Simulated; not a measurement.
# Simulated STM of Co monolayer on Ir(100), started ferromagnetic, part 2 of 4

Aim: Tersoff-Hamann images and vacuum spectra of Co monolayer on Ir(100), started ferromagnetic.

Plane-wave DFT, PBE, built-in PAW (the session's first sound run).

So far, work function, upper face (eV): step 2 (relaxing the slab) 4.38.

### 3. Band densities for the images

This step: plane-wave DFT, PBE, built-in PAW; Tersoff-Hamann images.

In the Tersoff-Hamann model the current follows the density of the states between the Fermi level and the bias, at the tip's place. That density is a faint tail, so the mesh is dense, empty bands are added and converged tightly, and narrow windows give the spectrum.

File input.yaml:

```yaml
crystal:
  lattice:
    - [3.84, 0.0, 0.0]
    - [0.0, 3.84, 0.0]
    - [0.0, 0.0, 24.5574468085]
  atoms:
    - { symbol: Ir, position: [0.0, 0.0, 0.3461271877] }
    - { symbol: Ir, position: [0.5, 0.5, 0.3461271877] }
    - { symbol: Ir, position: [0.0, 0.5, 0.4243112112] }
    - { symbol: Ir, position: [0.5, 0.0, 0.4243112112] }
    - { symbol: Ir, position: [0.0, 0.0, 0.5033970057] }
    - { symbol: Ir, position: [0.5, 0.5, 0.5033970057] }
    - { symbol: Ir, position: [0.0, 0.5, 0.5838544512] }
    - { symbol: Ir, position: [0.5, 0.0, 0.5838544512] }
    - { symbol: Co, position: [0.0, 0.0, 0.6511879812], spin: 3.0 }
    - { symbol: Co, position: [0.5, 0.5, 0.6511879812], spin: 3.0 }
magnetization:
  spin_polarized: true
kpoints:
  mp_grid: { grid: [16, 16, 1] }
hamiltonian:
  xc: pbe
scf:
  occupations: { method: fermi_dirac, width: 0.05 }
  convergence: { dr2_threshold: 1.0e-09 }
  n_extra_bands: 22
efield:
  axis: 3
  dipole_correction: true
  ramp_position: 0.97
  ramp_width: 0.06
output:
  band_densities:
    - { e_range: [-0.1, 0] }
    - { e_range: [-0.5, 0] }
    - { e_range: [-1.0, 0] }
    - { e_range: [0, 0.1] }
    - { e_range: [0, 0.5] }
    - { e_range: [0, 1.0] }
    - { e_range: [-2.0, -1.8] }
    - { e_range: [-1.8, -1.6] }
    - { e_range: [-1.6, -1.4] }
    - { e_range: [-1.4, -1.2] }
    - { e_range: [-1.2, -1.0] }
    - { e_range: [-1.0, -0.8] }
    - { e_range: [-0.8, -0.6] }
    - { e_range: [-0.6, -0.4] }
    - { e_range: [-0.4, -0.2] }
    - { e_range: [-0.2, 0.0] }
    - { e_range: [0.0, 0.2] }
    - { e_range: [0.2, 0.4] }
    - { e_range: [0.4, 0.6] }
    - { e_range: [0.6, 0.8] }
    - { e_range: [0.8, 1.0] }
    - { e_range: [1.0, 1.2] }
    - { e_range: [1.2, 1.4] }
    - { e_range: [1.4, 1.6] }
    - { e_range: [1.6, 1.8] }
    - { e_range: [1.8, 2.0] }
  band_residual_tolerance: 0.0001
  dos: { projected: true, e_range: [-5, 4] }
  write_potential: true
  write_density: true
  volumetric_format: npy
```

Command:

```
$ dft run input.yaml --threads 4 --pin off --max-ram 6144MiB --backend cpu --events-out ev --progress --plain --runs-dir out
```

Numbers of over 12 decimals in the logs are rounded to 6 here.

The log of the run:

```text
[...]
Crystal: 10 atoms, lattice volume = 362.114 Å³
Basis set: ecut = 420 eV, 7099 PW (Γ)
Bands: 107, of which v1, the nominal top of the filled ones, is band 85 counted from 1 (84 counted from 0)
Symmetry: 16 space group operations
k-points: 45 of 256
[...]
Starting moments: Σ|m| = 6 μB on 2 of 10 sites
[...]
SCF iter   1: F=—  HF=-105729.994194 eV  |F-HF|=—  |Δ(HF+E_count)|=         —  Δρ=2.32e-2 (↑2.32e-2 ↓1.84e-2)  dr2=9.30e0  dr2_m=6.24e-1  M=5.255 μB ∫|m|=5.539 μB  β_m=1.00  ethr=3.10e-3  p=0.000 e·Å  D=2.62e-7 V/Å  ΔV_dip=-0.00 eV  dr2_dipole=1.83e-1  V_vac-E_F(+/−)=6.64/6.64 eV  ⟨swp⟩=8.0  Hψ=42754  notcnv=0  defer=161
[...]
SCF iter  19: F=-105729.556343 eV  HF=-105729.556343 eV  |F-HF|=1.75e-10  |Δ(HF+E_count)|=  3.06e-10  Δρ=9.91e-8 (↑2.33e-8 ↓9.91e-8)  dr2=1.37e-10  dr2_m=6.87e-12  M=4.119 μB ∫|m|=4.785 μB  ethr=1.00e-12  p=0.097 e·Å  D=4.84e-2 V/Å  ΔV_dip=-1.19 eV  dr2_dipole=5.13e-11  V_vac-E_F(+/−)=4.37/5.56 eV  ⟨swp⟩=15.6  Hψ=37807  notcnv=0
SCF 1 converged in 19 iterations: F = -105729.556343 eV  dr2 = 1.37e-10
[...]
SCF converged after 19 iterations
Magnetization: 4.1188 μB (87.0594 up, 82.9406 down)
Absolute magnetization: 4.7885 μB (∫|ρ↑−ρ↓|, with the PAW one-centre terms)
[...]
Per-site moments (μB) at R_I (Å): [(0.043639, 1.120057), (0.043639, 1.120057), (-0.00622253, 1.120057), (-0.00622253, 1.120057), (-0.087246, 1.120057), (-0.087246, 1.120057), (0.266114, 1.045229), (0.266114, 1.045229), (1.834080, 1.045229), (1.834080, 1.045229)]
Free energy (F): -105729.556343 eV
[...]
Internal energy: -105729.443240 eV  (E = F + TS)
E sigma→0 (E₀):  -105729.499791 eV
Entropy (-TS):   -0.113103 eV (-11.310 meV/atom)
Fermi energy:    6.085324 eV
Dipole field:    D = 0.048449 V/Å  (p = 0.096956 e·Å, saw-weighted, corrected)
Work function:   Φ+ = 4.3659 eV   Φ− = 5.5557 eV
[...]
--- Band table (eV; the first three rows and the last of 90) ---
  k-point 0 ↑: bands = [... 81 lower, 5.9549, 6.0323, 6.0323, 6.5398, 6.5520, 6.6039, 6.7483, 7.0685, ... 18 higher]
  k-point 1 ↑: bands = [... 81 lower, 5.9697, 6.0323, 6.0421, 6.5064, 6.5108, 6.5319, 6.6463, 7.0334, ... 18 higher]
  k-point 2 ↑: bands = [... 81 lower, 5.8601, 5.9105, 6.0158, 6.3243, 6.3891, 6.4899, 6.5397, 6.7170, ... 18 higher]
  k-point 44 ↓: bands = [... 81 lower, 6.2364, 6.3036, 6.3036, 6.5075, 6.5075, 6.6453, 6.6453, 6.9774, ... 18 higher]
--- Band densities, each state counted as filled ---
  window                                       electrons  max residual (eV)  cut levels
  e_range: [-0.1, 0]                 0.601562 + 0.609375             4.0e-6           0
  e_range: [-0.5, 0]                 3.003906 + 3.621094             4.0e-6           0
  e_range: [-1, 0]                   6.261719 + 8.265625             4.0e-6           0
  e_range: [0, 0.1]                  0.671875 + 0.937500             6.9e-6           0
  e_range: [0, 0.5]                  2.640625 + 3.921875             1.8e-5           0
  e_range: [0, 1]                    5.464844 + 8.285156             3.9e-5           0
  e_range: [-2, -1.8]                1.476562 + 1.140625             2.6e-6           0
  e_range: [-1.8, -1.6]              1.320312 + 1.105469             2.0e-6           0
  e_range: [-1.6, -1.4]              1.992188 + 0.863281             2.1e-6           0
  e_range: [-1.4, -1.2]              1.441406 + 0.941406             1.8e-6           0
  e_range: [-1.2, -1]                1.250000 + 1.566406             1.5e-6           0
  e_range: [-1, -0.8]                1.289062 + 2.066406             2.1e-6           0
  e_range: [-0.8, -0.6]              1.343750 + 1.828125             2.4e-6           0
  e_range: [-0.6, -0.4]              1.093750 + 1.593750             2.1e-6           0
  e_range: [-0.4, -0.2]              1.382812 + 1.320312             2.8e-6           0
  e_range: [-0.2, 0]                 1.152344 + 1.457031             4.0e-6           0
  e_range: [0, 0.2]                  1.101562 + 1.757812             1.5e-5           0
  e_range: [0.2, 0.4]                0.875000 + 1.421875             1.5e-5           0
  e_range: [0.4, 0.6]                1.011719 + 1.734375             3.5e-5           0
  e_range: [0.6, 0.8]                1.160156 + 1.757812             3.9e-5           0
  e_range: [0.8, 1]                  1.316406 + 1.613281             3.4e-5           0
  e_range: [1, 1.2]                  0.953125 + 1.667969             2.9e-5           0
  e_range: [1.2, 1.4]                0.437500 + 0.773438             3.6e-5           0
  e_range: [1.4, 1.6]                0.222656 + 0.355469             3.2e-5           0
  e_range: [1.6, 1.8]                0.542969 + 0.160156             3.5e-5           0
  e_range: [1.8, 2]                  0.203125 + 0.539062             2.7e-5           0
```

Run time: 2.4 min. Hardware: 4 threads of Intel Xeon Platinum 8488C (Sapphire Rapids), shared host; peak memory 3.6 GiB; 9.3 min of CPU time.

Numbers from this step:

| Property | Result |
| --- | --- |
| energy at zero smearing | -105729.4998 eV |
| total moment | 4.119 μB |
| work function, upper face | 4.366 eV |
| work function, lower face | 5.556 eV |
| dipole along the normal | 0.09696 e·Å |
| decay constant at -0.1 V | 1.047 Å⁻¹ |
| decay constant at -0.5 V | 1.084 Å⁻¹ |
| decay constant at -1 V | 1.127 Å⁻¹ |
| decay constant at +0.1 V | 1.092 Å⁻¹ |
| decay constant at +0.5 V | 1.080 Å⁻¹ |
| decay constant at +1 V | 1.050 Å⁻¹ |
| step between the vacuum levels | -1.190 eV |

Tip height over the top atom over a1 and a2. Constant current at the density 7.184e-06 e/Å^3, sample bias +0.1 V, tip polarisation 0.4 along the up spin.

Ten even steps from '0' (3.976 Å) to '9' (4.022 Å):
```
999886653211000011235668899
998876553321000012335567889
888876554321111112345567888
887766554332222223345566778
766665554433333333445556666
665555555444444444455555556
555555555555555555555555555
333444555566666666555544433
223334455667777776655443332
112233456677888877665433221
011123456778899887765432111
000123456788999988765432100
000123456789999998765432100
000123456789999998765432100
000123456788999988765432100
011123456778899887765432111
112233456677888877665433221
223334455667777776655443332
333444555566666666555544433
555555555555555555555555555
665555555444444444455555556
766665554433333333445556666
887766554332222223345566778
888876554321111112345567888
998876553321000012335567889
999886653211000011235668899
999887653210000001235678899
```
Columns: a1 from 0 to 0.963; rows upwards: a2 from 0 to 0.963.

Tip height over the top atom over a1 and a2. Constant current at the density 8.660e-04 e/Å^3, sample bias +0.5 V, tip polarisation 0.4 along the up spin.

Ten even steps from '_' (2.37 Å) to '@' (2.60 Å):
```
@@@@@@%%%%##**++==--::..________..::--==++**##%%%%@@@@
@@@@@@%%%%##**++==--::..________..::--==++**##%%%%@@@@
@@%%%%%%####**++==--::::........::::--==++**####%%%%%%
%%%%%%####**++++==----::::::::::::----==++++**####%%%%
########****++++======------------======++++****######
********++++++++++====================++++++++++******
++++++++++++++++++++++++++++++++++++++++++++++++++++++
============++++++********####********++++++==========
----------====++****################****++====--------
..::::::--====++**####%%%%%%%%%%%%####**++====--::::::
......::::--==++**##%%%%@@@@@@@@%%%%##**++==--::::....
______..::--==++**##%%@@@@@@@@@@@@%%##**++==--::..____
______..::--==++####%%@@@@@@@@@@@@%%####++==--::..____
______..::--==++####%%@@@@@@@@@@@@%%####++==--::..____
______..::--==++**##%%@@@@@@@@@@@@%%##**++==--::..____
......::::--==++**##%%%%@@@@@@@@%%%%##**++==--::::....
..::::::--====++**####%%%%%%%%%%%%####**++====--::::::
----------====++****################****++====--------
============++++++********####********++++++==========
++++++++++++++++++++++++++++++++++++++++++++++++++++++
********++++++++++====================++++++++++******
########****++++======------------======++++****######
%%%%%%####**++++==----::::::::::::----==++++**####%%%%
@@%%%%%%####**++==--::::........::::--==++**####%%%%%%
@@@@@@%%%%##**++==--::..________..::--==++**##%%%%@@@@
@@@@@@%%%%##**++==--::..________..::--==++**##%%%%@@@@
@@@@@@@@%%##**++==--....________....--==++**##%%@@@@@@
```
Columns: a1 from 0 to 0.963; rows upwards: a2 from 0 to 0.963.

Tip height over the top atom over a1 and a2. Constant current at the density 3.856e-05 e/Å^3, sample bias +0.5 V, tip polarisation 0.4 along the up spin.

Values in Å, 12 rows by 16 columns, each cell a mean:
```
4.017 4.015 4.011 4.005 3.999 3.992 3.986 3.982 3.981 3.983 3.988 3.995 4.001 4.008 4.013 4.017
4.012 4.010 4.008 4.004 3.999 3.995 3.991 3.988 3.988 3.989 3.992 3.996 4.001 4.006 4.009 4.011
4.003 4.003 4.002 4.001 4.000 3.999 3.998 3.997 3.997 3.997 3.998 3.999 4.000 4.001 4.002 4.003
3.993 3.994 3.995 3.998 4.001 4.003 4.005 4.007 4.007 4.006 4.005 4.002 3.999 3.997 3.995 3.993
3.984 3.986 3.990 3.995 4.001 4.007 4.011 4.014 4.015 4.013 4.010 4.005 3.999 3.993 3.988 3.985
3.980 3.982 3.987 3.994 4.002 4.009 4.014 4.018 4.019 4.017 4.012 4.006 3.999 3.991 3.985 3.981
3.981 3.984 3.988 3.995 4.002 4.008 4.013 4.017 4.017 4.016 4.011 4.006 3.999 3.992 3.986 3.982
3.987 3.989 3.992 3.996 4.001 4.006 4.009 4.011 4.012 4.010 4.008 4.004 3.999 3.994 3.990 3.988
3.997 3.998 3.998 3.999 4.000 4.001 4.002 4.002 4.003 4.002 4.002 4.001 4.000 3.999 3.998 3.998
4.007 4.006 4.005 4.002 4.000 3.997 3.995 3.993 3.993 3.994 3.996 3.998 4.001 4.003 4.006 4.006
4.015 4.013 4.010 4.005 3.999 3.993 3.988 3.985 3.984 3.986 3.990 3.995 4.001 4.007 4.011 4.014
4.019 4.017 4.012 4.005 3.998 3.991 3.985 3.981 3.980 3.982 3.987 3.994 4.001 4.009 4.014 4.018
```
Columns: a1 from 0 to 0.963; rows upwards: a2 from 0 to 0.963.

Tip height over the top atom over a1 and a2. Constant current at the density 2.087e-04 e/Å^3, sample bias -0.1 V.

Ten even steps from '_' (2.40 Å) to '@' (2.57 Å):
```
@@@@@@@@%%##**++==--::..________..::--==++**##%%@@@@@@
@@@@@@%%%%##**++==--::....____....::--==++**##%%%%@@@@
@@@@%%%%####**++==--::::........::::--==++**####%%%%@@
%%%%%%####****++====----::::::::----====++****####%%%%
########****++++++====------------====++++++****######
**********++++++++++++============++++++++++++********
++++++++++++++++++++++++++++++++++++++++++++++++++++++
==========++++++********########********++++++========
--------====++++****################****++++====------
..::::::--==++++**####%%%%%%%%%%%%####**++++==--::::::
......::----==++**##%%%%@@@@@@@@%%%%##**++==----::....
____....::--==++####%%@@@@@@@@@@@@%%####++==--::....__
______..::--==++####%%@@@@@@@@@@@@%%####++==--::..____
______..::--==++####%%@@@@@@@@@@@@%%####++==--::..____
____....::--==++####%%@@@@@@@@@@@@%%####++==--::....__
......::----==++**##%%%%@@@@@@@@%%%%##**++==----::....
..::::::--==++++**####%%%%%%%%%%%%####**++++==--::::::
--------====++++****################****++++====------
==========++++++********########********++++++========
++++++++++++++++++++++++++++++++++++++++++++++++++++++
**********++++++++++++============++++++++++++********
########****++++++====------------====++++++****######
%%%%%%####****++====----::::::::----====++****####%%%%
@@@@%%%%####**++==--::::........::::--==++**####%%%%@@
@@@@@@%%%%##**++==--::....____....::--==++**##%%%%@@@@
@@@@@@@@%%##**++==--::..________..::--==++**##%%@@@@@@
@@@@@@@@%%##**++==--....________....--==++**##%%@@@@@@
```
Columns: a1 from 0 to 0.963; rows upwards: a2 from 0 to 0.963.

Density over a1 and a2. Constant height 4 Å over the top atom, sample bias -1 V, tip polarisation 0.4 along the up spin.

Ten even steps from '0' (3.79 × 1e-5 e/Å³) to '9' (3.83 × 1e-5 e/Å³):
```
000234677776666667777643200
001235678877666677887653210
122346788887777778888764322
333456889988777788998865433
445668999998877889999986654
666789999988777788999998766
677889999987666678999998877
778899999876555567899999887
778899998664433446689999887
777889887643322334678898877
667788876432111123467888776
666778765431000013456787766
666777765321000012356777766
666777765321000012356777766
666778765431000013456787766
667788876432111123467888776
777889887643322334678898877
778899998664433446689999887
778899999876555567899999887
677889999987666678999998877
666789999988777788999998766
445668999998877889999986654
333456889988777788998865433
122346788887777778888764322
001235678877666677887653210
000234677776666667777643200
000134667776666667776643100
```
Columns: a1 from 0 to 0.963; rows upwards: a2 from 0 to 0.963.

The local density of states 4 A over the top atom by energy, zero at the Fermi level; values in e/(Å³ eV):

```
energy (eV)  mean over the cell  over the first top atom  over the second top atom  over Co (atom 9)  over Ir (atom 7)
      -1.90              1.4e-5                   1.4e-5                    1.4e-5            1.4e-5            1.3e-5
      -1.70              5.2e-6                   4.9e-6                    4.9e-6            4.9e-6            5.4e-6
      -1.50              1.9e-5                   2.0e-5                    2.0e-5            2.0e-5            1.8e-5
      -1.30              1.4e-5                   1.4e-5                    1.4e-5            1.4e-5            1.3e-5
      -1.10              1.9e-5                   1.8e-5                    1.8e-5            1.8e-5            2.0e-5
      -0.90              2.2e-5                   2.1e-5                    2.1e-5            2.1e-5            2.3e-5
      -0.70              2.6e-5                   2.4e-5                    2.4e-5            2.4e-5            2.7e-5
      -0.50              2.8e-5                   2.7e-5                    2.7e-5            2.7e-5            2.9e-5
      -0.30              5.5e-5                   5.4e-5                    5.4e-5            5.4e-5            5.5e-5
      -0.10              1.1e-4                   1.1e-4                    1.1e-4            1.1e-4            1.1e-4
      -0.05              1.0e-4                   1.0e-4                    1.0e-4            1.0e-4            9.9e-5
       0.05              1.0e-4                   1.1e-4                    1.1e-4            1.1e-4            9.9e-5
       0.10              9.5e-5                   1.0e-4                    1.0e-4            1.0e-4            9.0e-5
       0.30              9.5e-5                   9.9e-5                    9.9e-5            9.9e-5            9.1e-5
       0.50              6.3e-5                   6.8e-5                    6.8e-5            6.8e-5            5.7e-5
       0.70              7.5e-5                   7.9e-5                    7.9e-5            7.9e-5            7.1e-5
       0.90              8.8e-5                   9.0e-5                    9.0e-5            9.0e-5            8.6e-5
       1.10              1.5e-4                   1.5e-4                    1.5e-4            1.5e-4            1.4e-4
       1.30              1.5e-4                   1.5e-4                    1.5e-4            1.5e-4            1.5e-4
       1.50              9.5e-5                   9.8e-5                    9.8e-5            9.8e-5            9.3e-5
       1.70              2.6e-4                   2.7e-4                    2.7e-4            2.7e-4            2.6e-4
       1.90              2.6e-4                   2.6e-4                    2.6e-4            2.6e-4            2.5e-4
```

[end of part 2 of 4]

[Logs are printed without paths, hosts, clocks, repeated set-up lines and the standing remarks that a program may print on its own settings, such as how far it seeks lower states.]

[Hosts, paths, dates, database ids (printed as entryN), source tags and the programs' standing remarks are cut or masked in the printed files.]
